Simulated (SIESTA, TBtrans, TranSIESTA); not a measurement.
# Sb chain with one bond drawn out by 0.3 Å: electron transport, first of a series, part 5 of 5

How does the conductance change along a series of junctions, the first being Sb chain with one bond drawn out by 0.3 Å? The current runs along the third cell vector; the first and last atoms are layers of the leads.

SIESTA 5.4.2, TranSIESTA 5.4.2 and TBtrans 5.4.2; PBEsol, numerical atomic orbitals (SZP), PseudoDojo norm-conserving files converted to PSML; Green functions with half-infinite leads (the session's first sound run).

So far, transmission at the Fermi level: step 4 (transmission at zero bias, case stretch 0.3 Å) 2.72; step 16 (another cell, case stretch 1.8 Å, bias 0.5 V) 0.174; step 17 (another cell, case stretch 2.5 Å) 0.0235; step 19 (another cell, case stretch 2.5 Å, bias 0.5 V) 0.0232; step 20 (another cell, case stretch 3.2 Å) 0.00174.

## Step 22: Self-consistent junction under bias, box 9 × 9 × 30.7 Å, case stretch 3.2 Å, bias 0.5 V

This step: PBEsol, numerical atomic orbitals (SZP), PseudoDojo norm-conserving files converted to PSML; open system by non-equilibrium Green functions (TranSIESTA 5.4.2).

At this level the bias starts from its own zero-bias density: 0.5 V.

DEV.fdf reads:

```
SystemLabel DEV
NumberOfAtoms 10
NumberOfSpecies 1
%block ChemicalSpeciesLabel
  1 51 Sb
%endblock ChemicalSpeciesLabel
LatticeConstant 1.0 Ang
%block LatticeVectors
  9.000000 0.000000 0.000000
  0.000000 9.000000 0.000000
  0.000000 0.000000 30.700000
%endblock LatticeVectors
AtomicCoordinatesFormat Ang
%block AtomicCoordinatesAndAtomicSpecies
  4.500000 4.500000 1.375000 1
  4.500000 4.500000 4.125000 1
  4.500000 4.500000 6.875000 1
  4.500000 4.500000 9.625000 1
  4.500000 4.500000 12.375000 1
  4.500000 4.500000 18.325000 1
  4.500000 4.500000 21.075000 1
  4.500000 4.500000 23.825000 1
  4.500000 4.500000 26.575000 1
  4.500000 4.500000 29.325000 1
%endblock AtomicCoordinatesAndAtomicSpecies
XC.Functional GGA
XC.Authors PBEsol
PAO.BasisSize SZP
PAO.EnergyShift 0.01 Ry
PAO.SplitNorm 0.15
Mesh.Cutoff 250 Ry
ElectronicTemperature 300 K
Spin non-polarized
MaxSCFIterations 120
SCF.MustConverge true
SCF.DM.Tolerance 0.002
SCF.H.Tolerance 0.03 eV
TS.SCF.DM.Tolerance 0.0001
TS.SCF.H.Tolerance 3.675e-04 Ry
SCF.Mixer.Method Pulay
SCF.Mixer.Weight 0.1
SCF.Mixer.History 4
WriteMullikenPop 1
%block kgrid.MonkhorstPack
  1 0 0 0.0
  0 1 0 0.0
  0 0 5 0.0
%endblock kgrid.MonkhorstPack
%block TS.Elecs
  Left
  Right
%endblock TS.Elecs
%block TS.Elec.Left
  HS ELEC.TSHS
  DM-init bulk
  chemical-potential Left
  semi-inf-direction -A3
  electrode-position 1
  bulk true
  Eta 0.0001 eV
  Out-of-core true
  tbt.Out-of-core false
%endblock TS.Elec.Left
%block TS.Elec.Right
  HS ELEC.TSHS
  DM-init bulk
  chemical-potential Right
  semi-inf-direction +A3
  electrode-position end -1
  bulk true
  Eta 0.0001 eV
  Out-of-core true
  tbt.Out-of-core false
%endblock TS.Elec.Right
%block TS.ChemPots
  Left
  Right
%endblock TS.ChemPots
%block TS.ChemPot.Left
  mu V/2
  contour.eq
    begin
      C-Left
      T-Left
    end
%endblock TS.ChemPot.Left
%block TS.Contour.C-Left
  part circle
  from -50.0 eV + V/2 to -10 kT + V/2
  points 25
  method g-legendre
%endblock TS.Contour.C-Left
%block TS.Contour.T-Left
  part tail
  from prev to inf
  points 10
  method g-fermi
%endblock TS.Contour.T-Left
%block TS.ChemPot.Right
  mu -V/2
  contour.eq
    begin
      C-Right
      T-Right
    end
%endblock TS.ChemPot.Right
%block TS.Contour.C-Right
  part circle
  from -50.0 eV - V/2 to -10 kT - V/2
  points 25
  method g-legendre
%endblock TS.Contour.C-Right
%block TS.Contour.T-Right
  part tail
  from prev to inf
  points 10
  method g-fermi
%endblock TS.Contour.T-Right
TS.Elecs.Neglect.Principal true
TS.Contours.Eq.Pole 2.5 eV
%block TS.Contours.nEq
  neq
%endblock TS.Contours.nEq
%block TS.Contour.nEq.neq
  part line
  from -|V|/2 - 5 kT to |V|/2 + 5 kT
  delta 0.02 eV
  method mid-rule
%endblock TS.Contour.nEq.neq
SaveElectrostaticPotential true
DM.UseSaveDM true
SolutionMethod transiesta
TS.Voltage 0.5 eV
TS.SCF.dQ.Converge false
TS.Contours.nEq.Eta 0.005 eV
```

On the command line:

```bash
$ OMP_NUM_THREADS=1 mpirun -n 4 siesta DEV.fdf > s5.scf0.5.out
```

What it wrote:

```text
[...]
initatomlists: Number of atoms, orbitals, and projectors:     10   140   180
siesta: k-grid: Number of k-points = 3
ts: Voltage                                         =    0.5000 Volts
Attempting to read DM, EDM from TSDE file... Succeeded...
InitMesh: MESH = 90 x 90 x 300 = 2430000
[...]
iscf     Eharris(eV)        E_KS(eV)     FreeEng(eV)     dDmax    Ef(eV) dHmax(eV)
[...]
ts-scf:    6   -30221.389039   -30221.357286   -30221.357286  0.001011 -4.565717  0.012899
ts-q:    59.121    44.132     0.843    44.132     0.838 -0.658E-01
[...]
ts-q:    59.121    44.132     0.843    44.132     0.838 -0.665E-01
ts-scf:    9   -30221.358366   -30221.359248   -30221.359248  0.000040 -4.565717  0.001878
[...]
SCF Convergence by DM+H criterion
max |DM_out - DM_in|         :     0.0000395426
max |H_out - H_in|      (eV) :     0.0018782201
     Q(TS) - Q(dev)          :    -0.0664541957
SCF cycle converged after 9 iterations
Total charge                  [Q]  :    149.93355
Excess charge                [dQ]  : -6.64542E-02
siesta:         Total =  -24672.572968
siesta:         Fermi =      -4.565717
dhscf: Vacuum level (max, mean) =    0.302537   -0.135738 eV
Job completed
```

Run time: 6.6 s. Hardware: 4 MPI ranks of Arm Neoverse V2, shared host; peak memory 0.92 GiB.

The open region is not held to a fixed charge; it ends 0.067 electron under neutrality, which can shift levels.

## Step 23: Transmission and current under bias, box 9 × 9 × 30.7 Å, case stretch 3.2 Å, bias 0.5 V

This step: PBEsol, numerical atomic orbitals (SZP), PseudoDojo norm-conserving files converted to PSML; open system by non-equilibrium Green functions (TBtrans 5.4.2).

TBT.fdf reads:

```
TS.Voltage 0.5 eV
%block TBT.k
  1 0 0 0.0
  0 1 0 0.0
  0 0 1 0.0
%endblock TBT.k
%block TBT.Contour.line
  from -2.0125 eV to 2.0125 eV
  delta 0.025 eV
  method mid-rule
%endblock TBT.Contour.line
TBT.T.Bulk true
TBT.DOS.Gf true
TBT.T.Eig 3
TBT.Elecs.Eta 0.0001 eV
TBT.DOS.A true
TBT.Current.Orb true
%include DEV.fdf
```

On the command line:

```bash
$ OMP_NUM_THREADS=1 mpirun -n 4 tbtrans TBT.fdf > s5.tbt0.5.out
```

What it wrote:

```text
[set-up: chosen lines alone; mixer, timer, moment and ruler lines and repeats of a warning are left out throughout]
                           *  WELCOME TO TBtrans  *
reinit: Reading from file TBT.fdf
reinit: System Label: DEV
tbt: Number of transport k-points = 1
tbt: Electronic temperature (reference)             =  300.0000 K
tbt: Voltage                                        =    0.5000 Volts
tbt:           >> Electrodes <<
tbt: >> Left
tbt:   Chemical shift                               =    0.250000 eV
tbt:   Electronic temperature                       =  300.000000 K
[...]
tbt:   Chemical shift                               =   -0.250000 eV
tbt:   Electronic temperature                       =  300.000000 K
tbt:   Electrode self-energy imaginary Eta          =  0.1000E-03 eV
ts:              >> TBtrans contour <<
 Left principal cell is perfect!
 Right principal cell is perfect!
Region (4): [A]-device
  [ 4 -- 7 ]
  [ 1 -- 3 ]
  [ 4 -- 5 ]
  [ 8 -- 10 ]
  [ 6 -- 7 ]
Region (4): [TRI] device region
tbt: [memory] sum of electrode and sparse: 395.531 kB
tbt: Estimated file size of DEV.TBT.nc: 1.196 MB
[...]
Currents (ensure entire Fermi function window):
Left -> Right, V [V] / I [A]: 0.500000     V / 0.336855E-07 A
Left -> Right, V [V] / P [W]: 0.500000     V / -.781476E-08 W
```

Elapsed: 0.99 s, on 4 MPI ranks; peak memory 0.22 GiB.

The current is 67.4 nA for both spins, so I/V is 0.00174 G0. TBtrans prints one spin, half of that. By hand: Landauer's sum over the window from -0.25 to 0.25 eV: T at five even points is 0.00141, 0.00157, 0.00173, 0.00191, 0.00209, Simpson's rule gives a mean of 0.00174, and I ≈ 77.48 µS × 0.00174 × 0.5 V = 67.3 nA, with sharp Fermi edges.

## Step 24: Trend over the series

This step: conductance over a series of junctions (SIESTA post-processed).

The members are gathered to read the trend.

Table of conductance by stretch:

| stretch (Å) | conductance (G0 = 2e²/h, a cell) |
| --- | --- |
| 0.30 | 2.72 |
| 0.70 | 1.75 |
| 1.20 | 0.715 |
| 1.80 | 0.176 |
| 2.50 | 0.0235 |
| 3.20 | 0.00174 |

Thermopower against stretch:

| stretch (Å) | thermopower (μV/K) |
| --- | --- |
| 0.30 | -0.326 |
| 0.70 | -1.25 |
| 1.20 | -2.12 |
| 1.80 | -3.06 |
| 2.50 | -4.32 |
| 3.20 | -5.74 |

## Step 25: Results

| Property | Result |
| --- | --- |
| conductance, stretch 0.3 Å | 2.72 G₀ |
| conductance, stretch 3.2 Å | 0.00174 G₀ |

**Reading.** The conductance goes from 2.72 to 0.00174 G0 as the stretch goes from 0.3 to 3.2 Å, falling at every step. In the case stretch 0.3 Å the junction passes 91 % of what the lead's channels allow, close to ballistic. The geometry stands as built, unrelaxed; at zero bias the first case bears forces up to 0.67 eV/Å on atoms away from the electrode layers. The gap nears the reach of the confined orbitals, which cut the vacuum tails short, so tunnelling comes out too weak there. The leads are evenly spaced chains of single atoms, an idealisation: real ones can dimerise or buckle, and some carry moments. Of the session's 36 records, 14 are not shown: repeated electrode runs and relaxations, cycles of the same form as earlier ones, some side tests of settings, or summaries that rest on unsound runs.

[Logs are printed without paths, hosts, clocks, repeated set-up lines and the standing remarks that a program may print on its own settings, such as how far it seeks lower states.]

[Hosts, paths, dates, database ids (printed as entryN), source tags and the programs' standing remarks are cut or masked in the printed files.]

[The hand estimate by Mott's formula is printed only where it lies within 25 % of the full integral.]
